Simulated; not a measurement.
# What other settings do to the phonons of (AgCl)3(AgBr)1 [001] superlattice, started as rocksalt type

Wanted: the effect of changed and faulty phonon settings on (AgCl)3(AgBr)1 [001] superlattice, started as rocksalt type.

Method: DFT PBEsol, scalar-relativistic, plane waves, PAW.

The structure was built from a prototype and need not be the compound's stable phase.

## Step 1: Set-up

It takes space group P4/mmm (No. 123, tetragonal). Conventional cell: a = 3.908 Å, b = 3.908 Å, c = 10.956 Å, α = 90.00°, β = 90.00°, γ = 90.00°. Nearest to Ag lie 5 Cl at 2.67 to 2.76 Å and 1 Br at 2.81 Å. Ag has 6 Cl at 2.68 to 2.76 Å nearest. Ag has 4 Br at 2.76 Å and 2 Cl at 2.80 Å nearest. Nearest to Br lie 6 Ag at 2.76 to 2.81 Å. Nearest to Cl lie 6 Ag at 2.68 to 2.80 Å. Nearest to Cl lie 6 Ag at 2.67 to 2.76 Å. Farther neighbours and most contacts between anions are not listed.

Coordinates:

```cif
data_structure
_symmetry_space_group_name_H-M 'P4/mmm'
_symmetry_Int_Tables_number 123
_cell_length_a 3.9082
_cell_length_b 3.9082
_cell_length_c 10.9556
_cell_angle_alpha 90.000
_cell_angle_beta 90.000
_cell_angle_gamma 90.000
_cell_volume 167.34
loop_
_atom_site_label
_atom_site_type_symbol
_atom_site_symmetry_multiplicity
_atom_site_Wyckoff_symbol
_atom_site_fract_x
_atom_site_fract_y
_atom_site_fract_z
_atom_site_occupancy
Ag1 Ag 2 g 0.00000 0.00000 0.75622 1
Ag2 Ag 1 c 0.50000 0.50000 0.00000 1
Ag3 Ag 1 d 0.50000 0.50000 0.50000 1
Br1 Br 1 b 0.00000 0.00000 0.50000 1
Cl1 Cl 2 h 0.50000 0.50000 0.75527 1
Cl2 Cl 1 a 0.00000 0.00000 0.00000 1
```

## Step 2: Zone-centre response

The cell comes from relaxations at this level that are not shown. The zone centre is the only wavevector solved here; it holds the modes that light can see, as far as symmetry allows. The response to a homogeneous field gives the Born charges and the dielectric tensor, and its change with displacement the Raman tensors.

input.yaml

```yaml
crystal:
  lattice:
    - [2.7635219839, 2.7635219839, 0.0]
    - [-2.7635219839, 2.7635219839, 0.0]
    - [0.0, 0.0, 10.9556161161]
  atoms:
    - { symbol: Ag, position: [0.0, 0.0, 0.0062226078] }
    - { symbol: Ag, position: [0.5, 0.5, 0.25] }
    - { symbol: Ag, position: [0.0, 0.0, 0.4937773922] }
    - { symbol: Ag, position: [0.5, 0.5, 0.75] }
    - { symbol: Br, position: [0.0, 0.0, 0.75] }
    - { symbol: Cl, position: [0.5, 0.5, 0.0052695595] }
    - { symbol: Cl, position: [0.0, 0.0, 0.25] }
    - { symbol: Cl, position: [0.5, 0.5, 0.4947304405] }
kpoints:
  mp_grid: { grid: [8, 8, 4] }
hamiltonian:
  xc: pbesol
scf:
  occupations: { method: fixed }
output:
  eigenvalues: true
phonons:
  method: dfpt
  dielectric: true
  rigid_motions: translations
  raman: true
```

On the command line:

```sh
$ dft run input.yaml --threads 4 --pin off --max-ram 14336MiB --backend cpu --events-out ev --progress --plain --runs-dir out
```

Numbers of over 12 decimals in the logs are rounded to 6 here.

Log:

```text
Engine: dft, aarch64-unknown-linux-gnu
Pseudopotentials: kind: paw
Pseudopotential: Ag, paw, valence charge 19, recommended cutoff 420 eV (normal), Ag.paw
Pseudopotential: Br, paw, valence charge 7, recommended cutoff 420 eV (normal), Br.paw
Pseudopotential: Cl, paw, valence charge 7, recommended cutoff 420 eV (normal), Cl.paw
Functional definition: PBEsol
  exchange = pbesol_x
  correlation = pbesol_c
Crystal: 8 atoms, lattice volume = 167.337 Å³
Basis set: ecut = 420 eV, 3325 PW (Γ), exchange–correlation on 54×54×160 points (8 copies of the dense FFT grid, shifted against one another)
Bands: 63, of which v1, the nominal top of the filled ones, is band 52 counted from 1 (51 counted from 0)
Symmetry: 16 space group operations
k-points: 78 of 256 (irreducible under 2 space group operations, time reversal used)
Non-local potential: Ag, projectors of the file, l = 0: 3, l = 1: 2, l = 2: 2, l = 3: 1
Non-local potential: Br, projectors of the file, l = 0: 2, l = 1: 2, l = 2: 2
Non-local potential: Cl, projectors of the file, l = 0: 2, l = 1: 2, l = 2: 2
PAW form: soft (Blöchl's): semilocal exchange-correlation on the pseudo side does not see the compensation charge
PAW frozen core: Ag, regenerated for the run's functional, and the local potential with it (the file was generated under x = pbe(κ = 0.804, μ = 0.219515), c = pbe(β = 0.066725))
PAW frozen core: Br, regenerated for the run's functional, and the local potential with it (the file was generated under x = pbe(κ = 0.804, μ = 0.219515), c = pbe(β = 0.066725))
PAW frozen core: Cl, regenerated for the run's functional, and the local potential with it (the file was generated under x = pbe(κ = 0.804, μ = 0.219515), c = pbe(β = 0.066725))
PAW one-centre angular grid: Ag, 590 points (default); XC on 64 Gauss nodes
PAW one-centre angular grid: Br, 110 points (default); XC on 64 Gauss nodes
PAW one-centre angular grid: Cl, 110 points (default); XC on 64 Gauss nodes
Initial density: superposition of atomic densities (neutral atoms: chi_scale 0, normalization atom), corrected by the library's trained network
Initial wavefunctions: pseudopotential atomic-orbital guess
Functional: x = pbesol(κ = 0.804, μ = 0.123457), c = pbesol(β = 0.046)
SCF iter   1: F=—  HF=-36010.667385 eV  |F-HF|=—  |Δ(HF+E_count)|=         —  Δρ=7.50e-3  dr2=9.99e-2  ethr=1.77e-3  ⟨swp⟩=5.3  Hψ=14806  notcnv=0  defer=670
preconditioner: auto → Resta (q_TF=auto, 2.520 Å⁻¹)  ε∞=6.9  [insulator: Δε(μ)=0.362 eV  Ē_g=9.986 eV  n_scr=48 (ndim 8)  ℏωp=24.4 eV  f_vac=0.024  ε∞_Penn≈6.9]
SCF iter   2: F=—  HF=-36010.641276 eV  |F-HF|=—  |Δ(HF+E_count)|=   2.61e-2  Δρ=2.57e-3  dr2=1.36e-2  ethr=9.60e-5  ⟨swp⟩=2.0  Hψ=8151  notcnv=0  defer=702
SCF iter   3: F=—  HF=-36010.637663 eV  |F-HF|=—  |Δ(HF+E_count)|=   3.61e-3  Δρ=8.96e-4  dr2=1.44e-3  ethr=1.31e-5  ⟨swp⟩=2.0  Hψ=7303  notcnv=0  defer=702
SCF iter   4: F=—  HF=-36010.637574 eV  |F-HF|=—  |Δ(HF+E_count)|=   8.93e-5  Δρ=2.79e-4  dr2=1.16e-4  ethr=1.39e-6  ⟨swp⟩=2.5  Hψ=6960  notcnv=0  defer=651
SCF iter   5: F=—  HF=-36010.637643 eV  |F-HF|=—  |Δ(HF+E_count)|=   6.94e-5  Δρ=6.05e-5  dr2=5.93e-6  ethr=1.11e-7  ⟨swp⟩=2.4  Hψ=6603  notcnv=0  defer=520
SCF iter   6: F=—  HF=-36010.637695 eV  |F-HF|=—  |Δ(HF+E_count)|=   5.19e-5  Δρ=1.33e-5  dr2=2.82e-7  ethr=5.70e-9  ⟨swp⟩=2.0  Hψ=7033  notcnv=0  defer=480
SCF iter   7: F=—  HF=-36010.637695 eV  |F-HF|=—  |Δ(HF+E_count)|=   3.09e-7  Δρ=4.30e-6  dr2=2.64e-8  ethr=2.71e-10  ⟨swp⟩=2.0  Hψ=7472  notcnv=0  defer=480
SCF iter   8: F=—  HF=-36010.637695 eV  |F-HF|=—  |Δ(HF+E_count)|=   8.70e-9  Δρ=1.96e-6  dr2=4.92e-9  ethr=2.53e-11  ⟨swp⟩=2.0  Hψ=8249  notcnv=0  defer=480
SCF iter   9: F=—  HF=-36010.637695 eV  |F-HF|=—  |Δ(HF+E_count)|=  2.47e-10  Δρ=4.29e-7  dr2=2.91e-10  ethr=4.73e-12  ⟨swp⟩=2.0  Hψ=7933  notcnv=0  defer=480
SCF iter  10: F=-36010.637695 eV  HF=-36010.637695 eV  |F-HF|=7.28e-12  |Δ(HF+E_count)|=  2.91e-11  Δρ=8.67e-8  dr2=2.89e-11  ethr=1.00e-12  ⟨swp⟩=13.6  Hψ=32614  notcnv=0
SCF 1 converged in 10 iterations: F = -36010.637695 eV  dr2 = 2.89e-11
  greatest PAW one-centre occupation: 1.001 electrons in one spin orbital (limit 2), on the Ag atom at site 3 (counted from 0), in its partial waves of l = 0
DFPT response loops at Γ: preconditioner auto → Resta (q_TF=auto, 2.520 Å⁻¹)  ε∞=11.9 (no band partly filled); β = 1.00, the filter's whole step (`scf.mixing.beta` (0.50) is not read by the response loops at its default; to damp them type it under 1.00, their step now; it binds the ground state too); Broyden in place of MSR1
── the response to a field inside a basis, on 14×14×6 k-points: an SCF that follows is theirs, and a resumed run solves both again ──
Bands: 53, of which v1, the nominal top of the filled ones, is band 52 counted from 1 (51 counted from 0)
k-points: 84 of 1176
Initial density: handed on by an earlier stage of this run
Initial wavefunctions: pseudopotential atomic-orbital guess (no wavefunctions were taken with the density)
Eigensolver: Dense (84 Hₖ)
SCF iter   1: F=—  HF=-36010.292375 eV  |F-HF|=—  |Δ(HF+E_count)|=         —  Δρ=9.72e-4  dr2=5.49e-4  ethr=1.00e-1
preconditioner: auto → Resta (q_TF=auto, 2.520 Å⁻¹)  ε∞=12.4  [insulator: Δε(μ)=0.638 eV  Ē_g=7.226 eV  n_scr=48 (ndim 8)  ℏωp=24.4 eV  f_vac=0.018  ε∞_Penn≈12.4]
SCF iter   2: F=—  HF=-36010.292432 eV  |F-HF|=—  |Δ(HF+E_count)|=   5.74e-5  Δρ=4.38e-4  dr2=9.74e-5  ethr=5.28e-7
SCF iter   3: F=—  HF=-36010.292501 eV  |F-HF|=—  |Δ(HF+E_count)|=   6.89e-5  Δρ=1.65e-4  dr2=2.32e-5  ethr=9.36e-8
SCF iter   4: F=—  HF=-36010.292513 eV  |F-HF|=—  |Δ(HF+E_count)|=   1.19e-5  Δρ=2.44e-5  dr2=1.30e-6  ethr=2.23e-8
SCF iter   5: F=—  HF=-36010.292514 eV  |F-HF|=—  |Δ(HF+E_count)|=   6.93e-7  Δρ=7.91e-6  dr2=9.24e-8  ethr=1.25e-9
SCF iter   6: F=—  HF=-36010.292514 eV  |F-HF|=—  |Δ(HF+E_count)|=   1.32e-7  Δρ=1.90e-6  dr2=4.93e-9  ethr=8.88e-11
SCF iter   7: F=—  HF=-36010.292514 eV  |F-HF|=—  |Δ(HF+E_count)|=   4.38e-9  Δρ=1.00e-6  dr2=1.24e-9  ethr=4.74e-12
SCF iter   8: F=-36010.292514 eV  HF=-36010.292514 eV  |F-HF|=0.00e0  |Δ(HF+E_count)|=  7.28e-11  Δρ=1.39e-7  dr2=4.63e-11  ethr=1.20e-12
SCF 1 converged in 8 iterations: F = -36010.292514 eV  dr2 = 4.63e-11
  greatest PAW one-centre occupation: 1.001 electrons in one spin orbital (limit 2), on the Ag atom at site 0 (counted from 0), in its partial waves of l = 0
DFPT response loops at Γ: preconditioner auto → Resta (q_TF=auto, 2.520 Å⁻¹)  ε∞=9.7 (no band partly filled); β = 1.00, the filter's whole step (`scf.mixing.beta` (0.50) is not read by the response loops at its default; to damp them type it under 1.00, their step now; it binds the ground state too); Broyden in place of MSR1
DFPT response loops at Γ: mixed as the last ones told, above
SCF converged after 10 iterations
Free energy (F): -36010.637695 eV
Harris-Foulkes:  -36010.637695 eV  (|F-HF|=7.28e-12)
Internal energy: -36010.637695 eV  (E = F + TS)
E sigma→0 (E₀):  -36010.637695 eV
Fermi energy:    9.066088 eV
--- Per-component energies (eV) ---
  E_band       = -1386.956330
  E_kinetic    = 2728.628494
  E_local      = -12708.394523  (includes V_loc(G=0)·N_el)
  E_nonlocal   = 503.567497
  E_hartree    = 5576.726368
  E_xc         = -1306.173750
  E_vxc        = -1394.919166  (∫ρ·V_xc dr)
  E_paw        = -19480.250047  (= ΣΔE_a)
  E_vpaw       = -1669.292928  (= ΣTr[D̂ρ^β])
  E_aug_tail   = 0.001477  (compensation charges beyond the density's cutoff)
  E_ewald      = -11326.361735
  E_core_change = 1.618523  (= ΣΔE_core)
  E_smearing   = -0.000000  (= −TS)
  E_closure    = 0.000000  (closes the sum)
  Σ components = -36010.637695   (vs F -36010.637695, Δ=0.00e0)
--- Band table (eV; the first three rows and the last of 78) ---
  k-point 0: bands = [... 48 lower, 6.9495, 6.9495, 7.2758, 7.2883, 9.4930, 10.7334, 12.1436, 12.4074, ... 7 higher]
  k-point 1: bands = [... 48 lower, 6.9028, 6.9028, 7.2273, 7.2501, 9.8167, 10.8767, 11.6305, 12.0521, ... 7 higher]
  k-point 2: bands = [... 48 lower, 6.8817, 7.0583, 7.0911, 7.1865, 10.5326, 10.7556, 11.2044, 11.5511, ... 7 higher]
  k-point 77: bands = [... 48 lower, 6.8499, 7.1789, 7.2062, 7.2700, 11.1372, 11.6436, 11.8080, 11.8249, ... 7 higher]
--- Phonons (Γ-DFPT): 12 representative perturbations + reference, on 78 of 256 k-points (Σ response iterations 42) ---
  k mesh reduced under 2 symmetry operations, with k and −k counted as one. Each operation leaves every solved perturbation unchanged. A smaller set is not considered because the run solves the response to a homogeneous field
  ASR residual: 8.373e-5 → 0.000e0 eV/Å²; symmetrization residual: 1.001e-5 eV/Å²
  ASR residual per site (eV/Å²): 2.79e-5 1.82e-5 2.79e-5 4.75e-6 8.37e-5 3.41e-6 7.52e-5 3.41e-6
  Γ frequencies (cm⁻¹): 0.00 0.00 0.00 21.94 21.94 22.69 22.69 30.22 30.22 46.27 76.57 90.66 99.70 99.70 105.14 119.32 119.32 124.67 124.67 138.39 138.39 146.15 163.39 193.02
  ε∞ (high-frequency dielectric tensor):
        5.764629     0.000000     0.000000
        0.000000     5.764629     0.000000
        0.000000     0.000000     5.802706
  ε⁰ (static dielectric tensor: ions relaxed, cell fixed):
       14.219347    -0.000000    -0.000000
       -0.000000    14.219347     0.000000
       -0.000000     0.000000    12.345589
  ε⁰ − ε∞ (ionic part):
        8.454718    -0.000000    -0.000000
       -0.000000     8.454718     0.000000
       -0.000000     0.000000     6.542883
  softest optical mode at Γ: 21.94 cm⁻¹; the repairs (sum rule, projections) moved no ω² at Γ by more than (1.56 cm⁻¹)²
  Born effective charges Z* (e; rows j = field, columns β = displacement):
    site 0:
         1.43897    0.00000   -0.00000
        -0.00000    1.43897    0.00000
         0.00000    0.00000    1.44298
    site 1:
         1.41798    0.00000    0.00000
        -0.00000    1.41798    0.00000
         0.00000    0.00000    1.47642
    site 2:
         1.43897    0.00000    0.00000
        -0.00000    1.43897   -0.00000
        -0.00000   -0.00000    1.44298
    site 3:
         1.45689    0.00000    0.00000
        -0.00000    1.45689    0.00000
         0.00000    0.00000    1.36614
    site 4:
        -1.37664    0.00000    0.00000
         0.00000   -1.37664    0.00000
         0.00000    0.00000   -1.20336
    site 5:
        -1.47884   -0.00000    0.00000
        -0.00000   -1.47884    0.00000
         0.00000   -0.00000   -1.52218
    site 6:
        -1.41850    0.00000    0.00000
         0.00000   -1.41850    0.00000
         0.00000    0.00000   -1.48080
    site 7:
        -1.47884   -0.00000    0.00000
        -0.00000   -1.47884   -0.00000
         0.00000    0.00000   -1.52218
  Z* charge neutrality: 3.858e-2 e pre-enforcement
  solved inside a basis spanned on kpoints, on 14×14×6 k-points: ε∞ is read to err by 2.7e-2, Z* by 2.7e-2 e (field_mesh: kpoints solves on kpoints); Z* is corrected for what the basis lacks
  Raman tensors (in the event stream and the table raman_tensors.tsv): an entry may err by 1.7e-1 Å², one of the second-order susceptibility by 1.0e-18 pm/V (basis, points and sum rule); their sum over the sites missed zero by 5.551e-17 Å² ahead of its enforcement
  optical modes at Γ without the LO–TO term, one row a degenerate level:
      ω (cm⁻¹)  modes    IR ((D/Å)²/amu)  static Raman (Å⁴/amu)  depolarisation
         21.94      2             0.0074                 0.0000               —
         22.69      2             0.0000                 0.0112           0.750
         30.22      2             0.0203                 0.0000               —
         46.27      1             0.0762                 0.0000               —
         76.57      1             0.3856                 0.0000               —
         90.66      1             0.0000                 0.0378           0.500
         99.70      2            12.6335                 0.0000               —
        105.14      1             2.8508                 0.0000               —
        119.32      2             0.0000                 0.4549           0.750
        124.67      2             0.2772                 0.0000               —
        138.39      2             0.0076                 0.0000               —
        146.15      1             3.2741                 0.0000               —
        163.39      1             0.0000                 0.0460           0.738
        193.02      1             0.0303                 0.0000               —
  optical modes at Γ + LO–TO along q̂ = [1.0000, 0.0000, 0.0000]:
      ω (cm⁻¹)  modes    IR ((D/Å)²/amu)  static Raman (Å⁴/amu)  depolarisation
         21.94      1             0.0037                 0.0000               —
         22.01      1             0.0006                 0.0000               —
         22.69      2             0.0000                 0.0112           0.750
         30.22      1             0.0101                 0.0000               —
         30.37      1             0.0016                 0.0000               —
         46.27      1             0.0762                 0.0000               —
         76.57      1             0.3856                 0.0000               —
         90.66      1             0.0000                 0.0378           0.500
         99.70      1             6.3167                 0.0000               —
        105.14      1             2.8508                 0.0000               —
        119.32      2             0.0000                 0.4549           0.750
        123.89      1             0.0523                 0.0000               —
        124.67      1             0.1386                 0.0000               —
        138.34      1             0.0104                 0.0000               —
        138.39      1             0.0038                 0.0000               —
        146.15      1             3.2741                 0.0000               —
        156.36      1             6.4082                 0.0000               —
        163.39      1             0.0000                 0.0460           0.738
        193.02      1             0.0303                 0.0000               —
  optical modes at Γ + LO–TO along q̂ = [0.0000, 1.0000, 0.0000]:
      ω (cm⁻¹)  modes    IR ((D/Å)²/amu)  static Raman (Å⁴/amu)  depolarisation
         21.94      1             0.0037                 0.0000               —
         22.01      1             0.0006                 0.0000               —
         22.69      2             0.0000                 0.0112           0.750
         30.22      1             0.0101                 0.0000               —
         30.37      1             0.0016                 0.0000               —
         46.27      1             0.0762                 0.0000               —
         76.57      1             0.3856                 0.0000               —
         90.66      1             0.0000                 0.0378           0.500
         99.70      1             6.3167                 0.0000               —
        105.14      1             2.8508                 0.0000               —
        119.32      2             0.0000                 0.4549           0.750
        123.89      1             0.0523                 0.0000               —
        124.67      1             0.1386                 0.0000               —
        138.34      1             0.0104                 0.0000               —
        138.39      1             0.0038                 0.0000               —
        146.15      1             3.2741                 0.0000               —
        156.36      1             6.4082                 0.0000               —
        163.39      1             0.0000                 0.0460           0.738
        193.02      1             0.0303                 0.0000               —
  optical modes at Γ + LO–TO along q̂ = [0.0000, 0.0000, 1.0000]:
      ω (cm⁻¹)  modes    IR ((D/Å)²/amu)  static Raman (Å⁴/amu)  depolarisation
         21.94      2             0.0074                 0.0000               —
         22.69      2             0.0000                 0.0112           0.750
         30.22      2             0.0203                 0.0000               —
         47.04      1             0.0141                 0.0000               —
         78.58      1             0.0505                 0.0000               —
         90.66      1             0.0000                 0.0378           0.500
         99.70      2            12.6335                 0.0000               —
        119.32      2             0.0000                 0.4549           0.750
        119.71      1             0.6132                 0.0000               —
        124.67      2             0.2772                 0.0000               —
        138.39      2             0.0076                 0.0000               —
        163.39      1             0.0000                 0.0460           0.738
        178.89      1             5.5792                 0.0000               —
        193.63      1             0.3601                 0.0000               —
```

Run time: 28 min. Hardware: 4 threads of Arm Neoverse V2, shared host; peak memory 4.2 GiB.

In the SCF lines HF is the Harris–Foulkes energy and dr2 the Hartree energy of the density residual, in eV; the loop may stop once dr2 is under the threshold and the program's other checks hold. Hψ counts applications of the Hamiltonian.

This step gave:

| Quantity | Value |
| --- | --- |
| gap on the k-mesh | 0.4269 eV |
| volume per atom | 20.92 Å³ |
| sum-rule residual before enforcement | 8.37e-5 eV/Å² |
| miss of the charge sum rule | 0.03858 e |
| estimated error of the dielectric tensor | 0.02670 |
| estimated error of the Born charges | 0.02726 e |
| point group | 4/mmm |
| highest optical mode at the zone centre (no LO-TO term) | 193.0 cm⁻¹ |
| lowest optical zone-centre mode | 21.94 cm⁻¹ |
| mean high-frequency dielectric constant | 5.777 |
| largest Born charge (third of the trace) | -1.493 e |
| mean static dielectric constant | 13.59 |
| top of the zone-centre spectrum with the field | 193.6 cm⁻¹ |

(Part 1 of 2 ends here.)

[Logs are printed without paths, hosts, clocks, repeated set-up lines and the standing remarks that a program may print on its own settings, such as how far it seeks lower states.]

[Hosts, paths, dates, database ids (printed as entryN), source tags and the programs' standing remarks are cut or masked in the printed files.]
